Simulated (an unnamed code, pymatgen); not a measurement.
# Simulating diffraction from KCr2Se4

Aim: the powder lines of KCr2Se4, from the structure by a short script. A made-up structure: cell and coordinates come from a PBE relaxation of a made-up starting structure.

Library: pymatgen 2026.9.24; kinematic powder X-ray diffraction, neutral independent atoms without anomalous dispersion, Lorentz-polarisation factor of an unpolarised beam without monochromator. For the neutron runs: kinematic powder neutron diffraction, constant wavelength, bound coherent scattering lengths of natural elements, Lorentz factor 1/(sin² θ cos θ), nuclear scattering alone.

## Run 1: Ag Kα (mean) X-rays, λ = 0.560885 Å

run.py:

```python
from pymatgen.analysis.diffraction.xrd import XRDCalculator
from pymatgen.core import Lattice, Structure

s = Structure.from_spacegroup(
    "P-6m2", Lattice.hexagonal(3.79559, 12.98376),
    ["Se", "Se", "Cr", "K"],
    [[0, 0, 0.38487],
     [2/3, 1/3, 0.18514],
     [1/3, 2/3, 0.28959],
     [0, 0, 0]], tol=1e-3)
print(s.composition.formula, "|", len(s), "sites | density %.3f g/cm^3" % s.density)
calc = XRDCalculator(wavelength="AgKa", debye_waller_factors={"Se": 0.52, "Cr": 0.66, "K": 0.73})
pat = calc.get_pattern(s, two_theta_range=(1, 20))
print("2theta      d       I   hkl x multiplicity")
for tt, d, i, hkls in zip(pat.x, pat.d_hkls, pat.y, pat.hkls):
    if i >= 0.1:
        print("%7.3f %7.4f %7.2f  " % (tt, d, i) + " ".join("(" + " ".join(map(str, h["hkl"])) + ")x%d" % h["multiplicity"] for h in hkls))
```

```console
$ python run.py
```

```text
K1 Cr2 Se4 | 7 sites | density 4.704 g/cm^3
2theta      d       I   hkl x multiplicity
  2.475 12.9838   15.82  (0 0 0 1)x2
  4.952  6.4919   47.63  (0 0 0 2)x2
  7.431  4.3279    2.93  (0 0 0 3)x2
  9.788  3.2871    8.76  (1 0 -1 0)x6
  9.913  3.2459    1.78  (0 0 0 4)x2
 10.098  3.1865   39.23  (1 0 -1 1)x12
 10.975  2.9326   55.05  (1 0 -1 2)x12
 12.300  2.6177  100.00  (1 0 -1 3)x12
 12.400  2.5968   12.28  (0 0 0 5)x2
 13.948  2.3096   24.57  (1 0 -1 4)x12
 14.893  2.1640    1.35  (0 0 0 6)x2
 15.822  2.0376   51.97  (1 0 -1 5)x12
 16.996  1.8978   64.80  (2 -1 -1 0)x6
 17.178  1.8778    1.13  (2 -1 -1 1)x12
 17.393  1.8548    0.15  (0 0 0 7)x2
 17.713  1.8216   10.92  (2 -1 -1 2)x12
 17.852  1.8075    9.89  (1 0 -1 6)x12
 18.571  1.7380    1.02  (2 -1 -1 3)x12
 19.649  1.6435    1.38  (2 0 -2 0)x6
 19.712  1.6383    2.04  (2 -1 -1 4)x12
 19.808  1.6305    6.21  (2 0 -2 1)x12
 19.995  1.6154    6.58  (1 0 -1 7)x12
```

Time and hardware: 1.1 s on 4 threads of Arm Neoverse V2, with other jobs on the host, peak memory 0.16 GiB.

22 lines are printed; the strongest is 103 at 12.30° (d = 2.618 Å).

## Run 2: neutrons of λ = 1.909 Å

sample.cif:

```cif
data_sample
_cell_length_a 3.79559
_cell_length_b 3.79559
_cell_length_c 12.98376
_cell_angle_alpha 90.0000
_cell_angle_beta 90.0000
_cell_angle_gamma 120.0000
_space_group_name_H-M_alt 'P-6m2'
_space_group_IT_number 187
loop_
_space_group_symop_operation_xyz
  'x,y,z'
  '-x+y,-x,-z'
  '-y,x-y,z'
  'x,y,-z'
  '-x+y,-x,z'
  '-y,x-y,-z'
  '-y,-x,-z'
  'x,x-y,z'
  '-x+y,y,-z'
  '-y,-x,z'
  'x,x-y,-z'
  '-x+y,y,z'
loop_
_atom_site_label
_atom_site_type_symbol
_atom_site_fract_x
_atom_site_fract_y
_atom_site_fract_z
_atom_site_occupancy
  Se1 Se 0.000000 0.000000 0.38487 1
  Se2 Se 0.666667 0.333333 0.18514 1
  Cr1 Cr 0.333333 0.666667 0.28959 1
  K1 K 0.000000 0.000000 0.000000 1
```

Contents of run.py:

```python
from pymatgen.analysis.diffraction.neutron import NDCalculator
from pymatgen.io.cif import CifParser

s = CifParser("sample.cif", occupancy_tolerance=1.01).parse_structures(primitive=False)[0]
print(s.composition.formula, "|", len(s), "sites | density %.3f g/cm^3" % s.density)
calc = NDCalculator(wavelength=1.909)
pat = calc.get_pattern(s, two_theta_range=(5, 70))
print("2theta      d       I   hkl x multiplicity")
for tt, d, i, hkls in zip(pat.x, pat.d_hkls, pat.y, pat.hkls):
    if i >= 1:
        print("%7.3f %7.4f %7.2f  " % (tt, d, i) + " ".join("(" + " ".join(map(str, h["hkl"])) + ")x%d" % h["multiplicity"] for h in hkls))
```

```console
$ python run.py
```

```text
K1 Cr2 Se4 | 7 sites | density 4.704 g/cm^3
2theta      d       I   hkl x multiplicity
  8.432 12.9838    8.82  (0 0 0 1)x2
 16.910  6.4919   21.56  (0 0 0 2)x2
 33.761  3.2871   15.14  (1 0 -1 0)x6
 34.202  3.2459    3.15  (0 0 0 4)x2
 34.860  3.1865   38.01  (1 0 -1 1)x12
 37.989  2.9326   44.56  (1 0 -1 2)x12
 42.771  2.6177  100.00  (1 0 -1 3)x12
 43.132  2.5968   17.08  (0 0 0 5)x2
 48.821  2.3096   25.38  (1 0 -1 4)x12
 52.347  2.1640    1.76  (0 0 0 6)x2
 55.866  2.0376   56.00  (1 0 -1 5)x12
 60.391  1.8978   85.05  (2 -1 -1 0)x6
 61.101  1.8778    1.28  (2 -1 -1 1)x12
 63.202  1.8216   11.83  (2 -1 -1 2)x12
 63.753  1.8075   15.94  (1 0 -1 6)x12
```

Run time: 1.1 s on 4 threads of Arm Neoverse V2, on a shared host, peak memory 0.16 GiB.

15 lines are printed; the strongest is 103 at 42.77° (d = 2.618 Å).

**Reading.** The cell of run 1 is hexagonal, P-6m2. In the true structure no condition holds for general hkl: the lattice is primitive. The space group sets no further condition on zones or rows. Absences alone leave P3, P-3, P312, P321, P3m1, P31m, P-31m, P-3m1, P6, P-6, P6/m, P622, P6mm, P-6m2, P-62m and P6/mmm; intensities must choose among them. pymatgen writes hexagonal indices with four numbers and prints one member of each family of equal d, which need not be the member that the centring allows; its multiplicities count absent members too.

[Logs are printed without paths, hosts, clocks, repeated set-up lines and the standing remarks that a program may print on its own settings, such as how far it seeks lower states.]

[A formula made up here can match a known compound.]
